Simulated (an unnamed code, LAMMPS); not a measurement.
# Gaps and forces of glassy 72SiO2-6Al2O3-22SrO (mol %) (93 atoms) up the ladder of functionals, part 2 of 3

Aim: see how levels and forces of glassy 72SiO2-6Al2O3-22SrO (mol %) (93 atoms) change from semilocal to hybrid functionals, and at what cost.

unnamed code; Kohn-Sham DFT, PBE, PAW (set soft_2), plane waves.

The cell: 23 Si, 4 Al, 7 Sr and 59 O. The quench rate of 10 K/ps far exceeds what a furnace or splat quench reaches. The starting topology of bonds comes from the classical model. The Brillouin zone is sampled at Γ only, in a cell whose shortest periodic width is 11 Å.

So far. Step 3 (Plane-wave single point): The r.m.s. force component of 0.87 eV/Å and the pressure of 4.1 GPa set the scale for the differences below.

## Step 4: Functional HSE06

HSE06 mixes in a quarter of exact exchange at short range, which counters self-interaction, at a higher cost.

This step: Kohn-Sham DFT, HSE06, PAW (set soft_2), plane waves (unnamed code).

Contents of input.yaml:

```yaml
crystal:
  lattice:
    - [11.07404, 0.0, 0.0]
    - [0.0, 11.07404, 0.0]
    - [0.0, 0.0, 11.07404]
  atoms:
    [... the 93 atom lines of step 3 ...]
kpoints:
  mp_grid: { grid: [1, 1, 1] }
hamiltonian:
  xc: hse06
scf:
  occupations: { method: fermi_dirac, width: 0.05 }
output:
  forces: true
  stress: true
  populations: true
  dos:
    method: { smearing: { sigma: 0.08 } }
    de: 0.1
    projected: { site_lists: { Al: [Al], O: [O], Si: [Si], Sr: [Sr] } }
  eigenvalues: true
```

Command:

```sh
$ dft run input.yaml --threads 4 --pin off --max-ram 8192MiB --backend cpu --events-out ev --progress --plain --runs-dir out
```

What it wrote:

```text
Warning: output.stress: scf.convergence.dr2_threshold = 1e-7 eV (the SCF's general default) is looser than the 1.6e-9 eV advised for a printed stress (1e-10 eV for each atom of the cell: 93, of which 16 are counted). What an SCF threshold leaves in a stress goes as its square root, and in the free energy as the threshold itself, and one threshold admits the most on a small cell: [...]
Warning: output.stress: scf.exx.energy_threshold = 1e-6 eV is looser than the 1.6e-7 eV advised for a stress under a hybrid functional (1e-8 eV for each atom of the cell: 93, of which 16 are counted). Every SCF of the exchange loop can meet its threshold on dr2 while the loop round them stops early: [...]
exact exchange: scf.exx.singularity resolves to wigner_seitz, which cuts the screened interaction at the faces of the exchange supercell's Wigner-Seitz cell, so that each pair interacts once, at the shortest of its separations (the periodic images that this leaves out come, [...]
[...]
Crystal: 93 atoms, lattice volume = 1358.058 Å³
Basis set: ecut = 420 eV, 26745 PW (Γ), exchange–correlation on 150×150×150 points (8 copies of the dense FFT grid, shifted against one another)
Bands: 357, of which v1, the nominal top of the filled ones, is band 264 counted from 1 (263 counted from 0)
Symmetry: 1 space group operations
[...]
k-points: 1
[...]
SCF iter   1: F=—  HF=-75170.979437 eV  |F-HF|=—  |Δ(HF+E_count)|=         —  Δρ=1.97e-3  dr2=5.39e-2  ethr=1.77e-3  ⟨swp⟩=14.0  Hψ=2311  notcnv=0
[...]
SCF iter   4: F=-75171.026692 eV  HF=-75171.026437 eV  |F-HF|=2.56e-4  |Δ(HF+E_count)|=   2.70e-3  Δρ=2.65e-4  dr2=5.90e-4  ethr=4.91e-7  ⟨swp⟩=4.0  Hψ=798  notcnv=0
SCF 1 stopped early in 4 iterations: F = -75171.026692 eV  dr2 = 5.90e-4
[...]
Exchange kernel: α = 0.2500, screened, ω = 0.2079 Å⁻¹, Wigner–Seitz truncation, v(0) = 950.7893 eV·Å³, q-mesh 1×1×1, nearest image of the exchange supercell L = 11.07 Å, pair-density grid 54×54×54, without the augmentation charges, whose exchange is taken in its separable form (sized by the pseudopotential files, [...]
Frozen-core exchange: fock
SCF iter   1: F=—  HF=-75197.213049 eV  |F-HF|=—  |Δ(HF+E_count)|=         —  Δρ=6.55e-3  dr2=5.58e-1  ethr=1.12e-6  ⟨swp⟩=15.0  Hψ=1945  notcnv=0
[...]
iter 7 solved again at ethr=8.89e-10 eV; its pass at ethr=3.78e-8 eV (dr2=4.70e-6 eV) is discarded
SCF iter   7: F=-75197.177112 eV  HF=-75197.177116 eV  |F-HF|=3.93e-6  |Δ(HF+E_count)|=   5.88e-5  Δρ=2.66e-5  dr2=6.96e-6  ethr=8.89e-10  ⟨swp⟩=9.0  Hψ=1872  notcnv=0
SCF 2 stopped early in 7 iterations: F = -75197.177112 eV  dr2 = 6.96e-6
  Residual-converged pass: ⟨swp⟩=3.0  Hψ=878  notcnv=0  max |occ|·‖R‖ = 5.2e-6 eV (tolerance 6.7e-6 eV)  dr2=7.00e-6  dr2_onsite=4.98e-7  max |Δocc| = 0.0e0
hybrid outer 1: dexx = +1.845e-1 eV, tail = 1.76e-4 eV
[...]
Frozen-core exchange: fock
SCF iter   1: F=—  HF=-75197.174891 eV  |F-HF|=—  |Δ(HF+E_count)|=         —  Δρ=2.70e-5  dr2=5.15e-6  ethr=1.67e-7  ⟨swp⟩=20.0  Hψ=1154  notcnv=1
[...]
SCF iter   5: F=-75197.174892 eV  HF=-75197.174892 eV  |F-HF|=2.62e-10  |Δ(HF+E_count)|=   7.07e-9  Δρ=3.26e-7  dr2=2.29e-9  ethr=2.76e-12 (applied; sched 1.66e-12)  ⟨swp⟩=4.0  Hψ=692  notcnv=0  defer=15
SCF 3 converged in 5 iterations: F = -75197.174892 eV  dr2 = 2.29e-9
[...]
hybrid outer 2: dexx = +1.788e-6 eV, tail = 3.19e-8 eV, Δε = 1.08e-3 eV (about 1.52e-5 eV left of the loop's levels), ΔF = 4.62e-3 eV/Å (tail 3.17e-4)
hybrid SCF converged: 2 outer / 12 inner (+4 warm-up), last move |dexx| = 1.79e-6 eV, tail = 3.19e-8 eV
Stability not checked: this state was not tested for a lower state beside it, because the functional holds exact exchange (a hybrid, or Hartree-Fock), whose exchange loop this test does not read (fock_operator; see scf.lower_state_search)
Free energy (F): -75197.174893 eV
Frozen-core exchange: fock
[...]
Internal energy: -75197.174893 eV  (E = F + TS)
E sigma→0 (E₀):  -75197.174893 eV
Fermi energy:    5.562296 eV
[...]
Σ components = -75197.174893   (vs F -75197.174893, Δ=0.00e0)
--- Forces (eV/Å), atoms counted from 1 ---
  atom   1  Si    -0.20331674    -1.50731445     0.03864599
  atom   2  Si     0.48400938     0.28824893     1.37548528
  atom   3  Si    -1.91095699     0.17766092    -0.52837529
  atom   4  Si    -0.79015507     0.65536776     0.35235934
[...]
atom  93  O     -0.27868023     0.14867698     0.39844172
  max |Σ_I F_I| component: 1.91e-4 eV/Å
--- Stress (GPa, compression-positive) ---
        1.517459      -0.220559       0.450503
       -0.220558      -0.382344       1.537001
        0.450498       1.536999      -1.446433
  P = ⅓ Tr σ = -0.1038 GPa (-1.038 kbar)
--- Band table (eV) ---
[...]
--- Löwdin populations: 93 sites ---
  site symbol       q [e]
     0     Si      2.2424
     1     Si      2.2026
     2     Si      2.2408
[...]
92      O      6.9007
  spilling = 0.012877 (of n_electrons = 528.000000)
```

Wall time 5.7 min (4 threads of Arm Neoverse V1, shared host); peak memory 4 GiB.

The program notes that the exchange threshold is loose for the stress and the SCF threshold is loose for the stress.

Forces differ from the reference by 173 meV/Å r.m.s., 20 % of their size; the pressure by -4.2 GPa and the gap by +1.6 eV. It took 5.7 min and 16 cycles; the reference's time can't be set against it, since the two runs asked for unlike analyses.

Numbers from this run:

- free energy: -75197.1749 eV
- free energy per atom: -808.5718 eV/atom
- SCF cycles: 16
- pressure: -0.1038 GPa
- r.m.s. force component: 0.7594 eV/Å
- longest force: 2.962 eV/Å
- Fermi energy: 5.562 eV
- gap (highest filled to lowest empty level): 4.527 eV
- spilling of the projection: 0.01288

Length of the force by element and coordination:

```csv
element,coordination,atoms,mean length of the force (eV/Å),spread,least,most
Al,all,4,0.878,0.236,0.549,1.22
O,all,59,1.16,0.569,0.317,2.58
O,2,35,0.962,0.420,0.317,1.99
O,3,23,1.45,0.643,0.498,2.58
O,4,1,1.34,0,1.34,1.34
Si,all,23,1.45,0.519,0.575,2.96
Sr,all,7,0.769,0.329,0.191,1.22
Sr,3,1,1.01,0,1.01,1.01
Sr,4,1,0.763,0,0.763,0.763
Sr,5,2,0.515,0.324,0.191,0.838
Sr,6,3,0.861,0.336,0.413,1.22
```

Löwdin charges by element and coordination (they lack the spilled electrons, 0.073 e an atom on average):

```csv
element,coordination,atoms,mean charge (e),spread,least,most
Al,all,4,1.41,0.0231,1.40,1.45
O,all,59,-0.895,0.0794,-1.08,-0.795
O,2,35,-0.861,0.0471,-1.01,-0.802
O,3,23,-0.947,0.0908,-1.08,-0.795
O,4,1,-0.917,0,-0.917,-0.917
Si,all,23,1.79,0.0456,1.70,1.85
Sr,all,7,1.82,0.0149,1.79,1.84
Sr,3,1,1.81,0,1.81,1.81
Sr,4,1,1.82,0,1.82,1.82
Sr,5,2,1.83,0.0021,1.82,1.83
Sr,6,3,1.82,0.0216,1.79,1.84
```

Density of states as counts of states in windows of 1 eV (from the Fermi level), total and the larger projections:

```csv
from (eV),to (eV),total,O p,Si p
-14,-13,6.5,4.4,0.3
-13,-12,10.4,7.1,0.6
-12,-11,13.1,9.4,1.3
-11,-10,18.0,13.5,2.5
-10,-9,28.0,21.8,4.6
-9,-8,21.3,17.1,2.2
-8,-7,47.9,40.8,3.3
-7,-6,54.3,48.8,2.3
-6,-5,63.7,59.4,1.5
-5,-4,55.7,52.8,1.0
-4,-3,28.0,26.9,0.4
-3,-2,7.0,6.7,0.1
-2,2,0.0,0.0,0.0
2,3,2.0,0.0,0.0
3,4,12.6,0.6,0.9
4,5,27.9,1.2,3.4
```

The curve was stored every 0.10 eV, coarse against its broadening of 0.08 eV, so these counts are rough.

Between -26 and -14 eV lie 160 more states.

The levels nearest the highest filled one (over half full), pooled over k-points and spins:

```csv
level less the highest filled one (eV),occupation
-1.02,2
-0.893,2
-0.694,2
-0.532,2
-0.441,2
0,2
4.53,0
5.55,0
5.67,0
5.81,0
5.96,0
6.07,0
```

## Step 5: Functional r2SCAN (500 eV)

The meta-GGA r2SCAN uses the kinetic energy density as well as the density and its gradient. Besides, the cutoff goes from 420 to 500 eV.

This step: Kohn-Sham DFT, r2SCAN, PAW (set soft_2), plane waves (unnamed code).

input.yaml: that of step 4 with these lines changed.

```diff
@@ -10,3 +10,3 @@
 hamiltonian:
-  xc: hse06
+  xc: r2scan
 scf:
```

What it wrote:

```text
[...]
Crystal: 93 atoms, lattice volume = 1358.058 Å³
Basis set: ecut = 500 eV, 34457 PW (Γ), exchange–correlation on 324×324×324 points (64 copies of the dense FFT grid, shifted against one another)
Bands: 357, of which v1, the nominal top of the filled ones, is band 264 counted from 1 (263 counted from 0)
Symmetry: 1 space group operations
[...]
k-points: 1
[...]
SCF iter   1: F=—  HF=-75414.434384 eV  |F-HF|=—  |Δ(HF+E_count)|=         —  Δρ=7.11e-3  dr2=7.36e-1  dr2_τ=7.30e0  ethr=1.77e-3  ⟨swp⟩=8.0  Hψ=1996  notcnv=0  defer=54
[...]
SCF iter   8: F=—  HF=-75417.084129 eV  |F-HF|=—  |Δ(HF+E_count)|=   3.07e-6  Δρ=9.13e-6  dr2=1.19e-6  dr2_τ=8.17e-8  ethr=7.98e-10  ⟨swp⟩=3.0  Hψ=528  notcnv=0  defer=87
SCF iter   9: F=-75417.084129 eV  HF=-75417.084129 eV  |F-HF|=6.04e-8  |Δ(HF+E_count)|=   1.76e-7  Δρ=2.43e-6  dr2=9.62e-8  dr2_τ=7.38e-9  ethr=1.89e-11  ⟨swp⟩=16.0  Hψ=2389  notcnv=0
SCF 1 converged in 9 iterations: F = -75417.084129 eV  dr2 = 9.62e-8
[...]
SCF converged after 9 iterations
Free energy (F): -75417.084129 eV
[...]
Internal energy: -75417.084129 eV  (E = F + TS)
E sigma→0 (E₀):  -75417.084129 eV
Fermi energy:    5.849564 eV
[...]
Σ components = -75417.084129   (vs F -75417.084129, Δ=0.00e0)
--- Forces (eV/Å), atoms counted from 1 ---
  atom   1  Si    -0.21540862    -1.49347652     0.03992791
  atom   2  Si     0.49943808     0.26595133     1.33278741
  atom   3  Si    -1.92147113     0.16466683    -0.51952514
  atom   4  Si    -0.77868649     0.58589483     0.32988206
[...]
atom  93  O     -0.25084448     0.11143856     0.44405741
  max |Σ_I F_I| component: 1.48e-4 eV/Å
--- Stress (GPa, compression-positive) ---
        1.504813      -0.204576       0.416186
       -0.204575      -0.403304       1.555846
        0.416182       1.555833      -1.529975
  P = ⅓ Tr σ = -0.1428 GPa (-1.428 kbar)
--- Band table (eV) ---
[...]
--- Löwdin populations: 93 sites ---
  site symbol       q [e]
     0     Si      2.2385
     1     Si      2.1975
     2     Si      2.2360
[...]
92      O      6.9002
  spilling = 0.012833 (of n_electrons = 528.000000)
```

Elapsed: 58 s, on 4 threads; peak memory 3.5 GiB.

Forces differ from the reference by 142 meV/Å r.m.s., 16 % of their size; the pressure by -4.2 GPa and the gap by +0.52 eV. It took 58 s and 9 cycles; the reference's time can't be set against it, since the two runs asked for unlike analyses.

## Step 6: Functional LDA

LDA has no gradient correction and tends to overbind.

This step: Kohn-Sham DFT, LDA, PAW (set soft_2), plane waves (unnamed code).

input.yaml: that of step 5 with these lines changed.

```diff
@@ -10,3 +10,3 @@
 hamiltonian:
-  xc: r2scan
+  xc: lda
 scf:
```

What it wrote:

```text
[...]
Crystal: 93 atoms, lattice volume = 1358.058 Å³
Basis set: ecut = 420 eV, 26745 PW (Γ)
Bands: 357, of which v1, the nominal top of the filled ones, is band 264 counted from 1 (263 counted from 0)
Symmetry: 1 space group operations
[...]
k-points: 1
[...]
SCF iter   1: F=—  HF=-73035.343031 eV  |F-HF|=—  |Δ(HF+E_count)|=         —  Δρ=1.32e-2  dr2=2.19e0  ethr=1.77e-3  ⟨swp⟩=7.0  Hψ=1858  notcnv=0  defer=81
[...]
SCF iter   9: F=—  HF=-73034.715323 eV  |F-HF|=—  |Δ(HF+E_count)|=   7.05e-7  Δρ=6.51e-6  dr2=5.17e-7  ethr=2.33e-10  ⟨swp⟩=2.0  Hψ=528  notcnv=0  defer=83
SCF iter  10: F=-73034.715323 eV  HF=-73034.715323 eV  |F-HF|=1.66e-8  |Δ(HF+E_count)|=   2.36e-8  Δρ=1.24e-6  dr2=3.31e-8  ethr=1.89e-11  ⟨swp⟩=15.0  Hψ=2421  notcnv=0
SCF 1 converged in 10 iterations: F = -73034.715323 eV  dr2 = 3.31e-8
[...]
SCF converged after 10 iterations
Free energy (F): -73034.715323 eV
[...]
Internal energy: -73034.715323 eV  (E = F + TS)
E sigma→0 (E₀):  -73034.715323 eV
Fermi energy:    5.456019 eV
[...]
Σ components = -73034.715323   (vs F -73034.715323, Δ=0.00e0)
--- Forces (eV/Å), atoms counted from 1 ---
  atom   1  Si    -0.23832562    -1.47151217     0.06762742
  atom   2  Si     0.48024243     0.25539822     1.24558066
  atom   3  Si    -1.88357168     0.11382821    -0.53349136
  atom   4  Si    -0.75435155     0.51602344     0.32379655
[...]
atom  93  O     -0.28560938     0.07755845     0.43027290
  max |Σ_I F_I| component: 1.70e-4 eV/Å
--- Stress (GPa, compression-positive) ---
       -0.959988      -0.197941       0.436916
       -0.197941      -2.812470       1.508088
        0.436916       1.508088      -3.673945
  P = ⅓ Tr σ = -2.4821 GPa (-24.821 kbar)
--- Band table (eV) ---
[...]
--- Löwdin populations: 93 sites ---
  site symbol       q [e]
     0     Si      2.3497
     1     Si      2.3061
     2     Si      2.3468
[...]
92      O      6.8395
  spilling = 0.013375 (of n_electrons = 528.000000)
```

The job ended after 23 s (4 threads; peak memory 1.6 GiB; 87 s of CPU time).

Forces differ from the reference by 163 meV/Å r.m.s., 19 % of their size; the pressure by -6.5 GPa and the gap by -0.20 eV.

## Step 7: Functional PBE0

PBE0 mixes in a quarter of exact exchange at all ranges.

This step: Kohn-Sham DFT, PBE0, PAW (set soft_2), plane waves (unnamed code).

input.yaml: that of step 6 with these lines changed.

```diff
@@ -10,3 +10,3 @@
 hamiltonian:
-  xc: lda
+  xc: pbe0
 scf:
```

What it wrote:

```text
[...]
Crystal: 93 atoms, lattice volume = 1358.058 Å³
Basis set: ecut = 420 eV, 26745 PW (Γ), exchange–correlation on 150×150×150 points (8 copies of the dense FFT grid, shifted against one another)
Bands: 357, of which v1, the nominal top of the filled ones, is band 264 counted from 1 (263 counted from 0)
Symmetry: 1 space group operations
[...]
k-points: 1
[...]
SCF iter   1: F=—  HF=-75171.010883 eV  |F-HF|=—  |Δ(HF+E_count)|=         —  Δρ=1.97e-3  dr2=5.37e-2  ethr=1.77e-3  ⟨swp⟩=14.0  Hψ=2311  notcnv=0
[...]
SCF iter   4: F=-75171.058220 eV  HF=-75171.057964 eV  |F-HF|=2.56e-4  |Δ(HF+E_count)|=   2.70e-3  Δρ=2.64e-4  dr2=5.88e-4  ethr=4.90e-7  ⟨swp⟩=4.0  Hψ=798  notcnv=0
SCF 1 stopped early in 4 iterations: F = -75171.058220 eV  dr2 = 5.88e-4
[...]
Frozen-core exchange: fock
SCF iter   1: F=—  HF=-75205.722260 eV  |F-HF|=—  |Δ(HF+E_count)|=         —  Δρ=6.24e-3  dr2=5.16e-1  ethr=1.11e-6  ⟨swp⟩=16.0  Hψ=1946  notcnv=0
[...]
SCF iter   6: F=—  HF=-75205.752854 eV  |F-HF|=—  |Δ(HF+E_count)|=   4.77e-4  Δρ=1.06e-4  dr2=1.34e-4  ethr=2.38e-8  ⟨swp⟩=5.0  Hψ=1555  notcnv=0
SCF iter   7: F=-75205.752810 eV  HF=-75205.752815 eV  |F-HF|=5.32e-6  |Δ(HF+E_count)|=   3.85e-5  Δρ=2.95e-5  dr2=1.35e-5  ethr=2.38e-8  ⟨swp⟩=4.0  Hψ=720  notcnv=0
SCF 2 stopped early in 7 iterations: F = -75205.752810 eV  dr2 = 1.35e-5
[...]
hybrid outer 1: dexx = +2.418e-1 eV, tail = 2.13e-4 eV
Frozen-core exchange: fock
SCF iter   1: F=—  HF=-75205.750998 eV  |F-HF|=—  |Δ(HF+E_count)|=         —  Δρ=3.42e-5  dr2=1.03e-5  ethr=2.02e-7  ⟨swp⟩=18.0  Hψ=1218  notcnv=0
[...]
SCF iter   5: F=-75205.751000 eV  HF=-75205.751000 eV  |F-HF|=2.47e-10  |Δ(HF+E_count)|=   1.85e-8  Δρ=4.71e-7  dr2=6.77e-9  ethr=3.50e-12  ⟨swp⟩=6.0  Hψ=715  notcnv=0  defer=3
SCF 3 converged in 5 iterations: F = -75205.751000 eV  dr2 = 6.77e-9
[...]
Free energy (F): -75205.751000 eV
Frozen-core exchange: fock
[...]
Internal energy: -75205.751000 eV  (E = F + TS)
E sigma→0 (E₀):  -75205.751000 eV
Fermi energy:    5.535259 eV
[...]
Σ components = -75205.751000   (vs F -75205.751000, Δ=0.00e0)
--- Forces (eV/Å), atoms counted from 1 ---
  atom   1  Si    -0.19772427    -1.49930101     0.04096257
  atom   2  Si     0.48236542     0.29198877     1.37648452
  atom   3  Si    -1.90059189     0.18053680    -0.52805626
  atom   4  Si    -0.79171894     0.66190026     0.35295421
[...]
atom  93  O     -0.27836686     0.15163372     0.39552536
  max |Σ_I F_I| component: 2.61e-4 eV/Å
--- Stress (GPa, compression-positive) ---
        1.420312      -0.219748       0.449175
       -0.219746      -0.476092       1.533722
        0.449166       1.533720      -1.541618
  P = ⅓ Tr σ = -0.1991 GPa (-1.991 kbar)
--- Band table (eV) ---
[...]
--- Löwdin populations: 93 sites ---
  site symbol       q [e]
     0     Si      2.2424
     1     Si      2.2026
     2     Si      2.2408
[...]
92      O      6.9006
  spilling = 0.012866 (of n_electrons = 528.000000)
```

Wall time 5.7 min (4 threads); peak memory 4.1 GiB; 22 min of CPU time.

Forces differ from the reference by 176 meV/Å r.m.s., 20 % of their size; the pressure by -4.3 GPa and the gap by +2.3 eV. It took 5.7 min and 16 cycles; the reference's time can't be set against it, since the two runs asked for unlike analyses.

## Step 8: Functional PBEsol

PBEsol restores the gradient expansion of exchange for slowly varying densities and usually gives shorter bonds in solids than PBE.

This step: Kohn-Sham DFT, PBEsol, PAW (set soft_2), plane waves (unnamed code).

input.yaml: that of step 7 with these lines changed.

```diff
@@ -10,3 +10,3 @@
 hamiltonian:
-  xc: pbe0
+  xc: pbesol
 scf:
```

What it wrote:

```text
[...]
Crystal: 93 atoms, lattice volume = 1358.058 Å³
Basis set: ecut = 420 eV, 26745 PW (Γ), exchange–correlation on 150×150×150 points (8 copies of the dense FFT grid, shifted against one another)
Bands: 357, of which v1, the nominal top of the filled ones, is band 264 counted from 1 (263 counted from 0)
Symmetry: 1 space group operations
[...]
k-points: 1
[...]
SCF iter   1: F=—  HF=-74038.154580 eV  |F-HF|=—  |Δ(HF+E_count)|=         —  Δρ=1.14e-2  dr2=1.39e0  ethr=1.77e-3  ⟨swp⟩=7.0  Hψ=1862  notcnv=0  defer=81
[...]
SCF iter   9: F=—  HF=-74037.777182 eV  |F-HF|=—  |Δ(HF+E_count)|=   8.31e-7  Δρ=4.69e-6  dr2=2.59e-7  ethr=1.27e-10  ⟨swp⟩=2.0  Hψ=528  notcnv=0  defer=83
SCF iter  10: F=-74037.777182 eV  HF=-74037.777182 eV  |F-HF|=3.02e-8  |Δ(HF+E_count)|=   5.68e-8  Δρ=1.05e-6  dr2=2.03e-8  ethr=1.89e-11  ⟨swp⟩=15.0  Hψ=2213  notcnv=0
SCF 1 converged in 10 iterations: F = -74037.777182 eV  dr2 = 2.03e-8
[...]
SCF converged after 10 iterations
Free energy (F): -74037.777182 eV
[...]
Internal energy: -74037.777182 eV  (E = F + TS)
E sigma→0 (E₀):  -74037.777182 eV
Fermi energy:    5.804107 eV
[...]
Σ components = -74037.777182   (vs F -74037.777182, Δ=0.00e0)
--- Forces (eV/Å), atoms counted from 1 ---
  atom   1  Si    -0.22661698    -1.52975571     0.11320469
  atom   2  Si     0.50258690     0.20982689     1.19987147
  atom   3  Si    -1.94254345     0.09854854    -0.55569462
  atom   4  Si    -0.78090310     0.51370654     0.33853700
[...]
atom  93  O     -0.28507864     0.05631695     0.55128026
  max |Σ_I F_I| component: 9.13e-5 eV/Å
--- Stress (GPa, compression-positive) ---
        2.926119      -0.195753       0.419518
       -0.195752       1.052791       1.541048
        0.419514       1.541046       0.193783
  P = ⅓ Tr σ = 1.3909 GPa (13.909 kbar)
--- Band table (eV) ---
[...]
--- Löwdin populations: 93 sites ---
  site symbol       q [e]
     0     Si      2.3320
     1     Si      2.2903
     2     Si      2.3292
[...]
92      O      6.8513
  spilling = 0.013261 (of n_electrons = 528.000000)
```

Elapsed: 24 s, on 4 threads; peak memory 1.7 GiB.

Forces differ from the reference by 53 meV/Å r.m.s., 6.1 % of their size; the pressure by -2.7 GPa and the gap by -0.063 eV.

[end of part 2 of 3]

[Logs are printed without paths, hosts, clocks, repeated set-up lines and the standing remarks that a program may print on its own settings, such as how far it seeks lower states.]

[Hosts, paths, dates, database ids (printed as entryN), source tags and the programs' standing remarks are cut or masked in the printed files.]
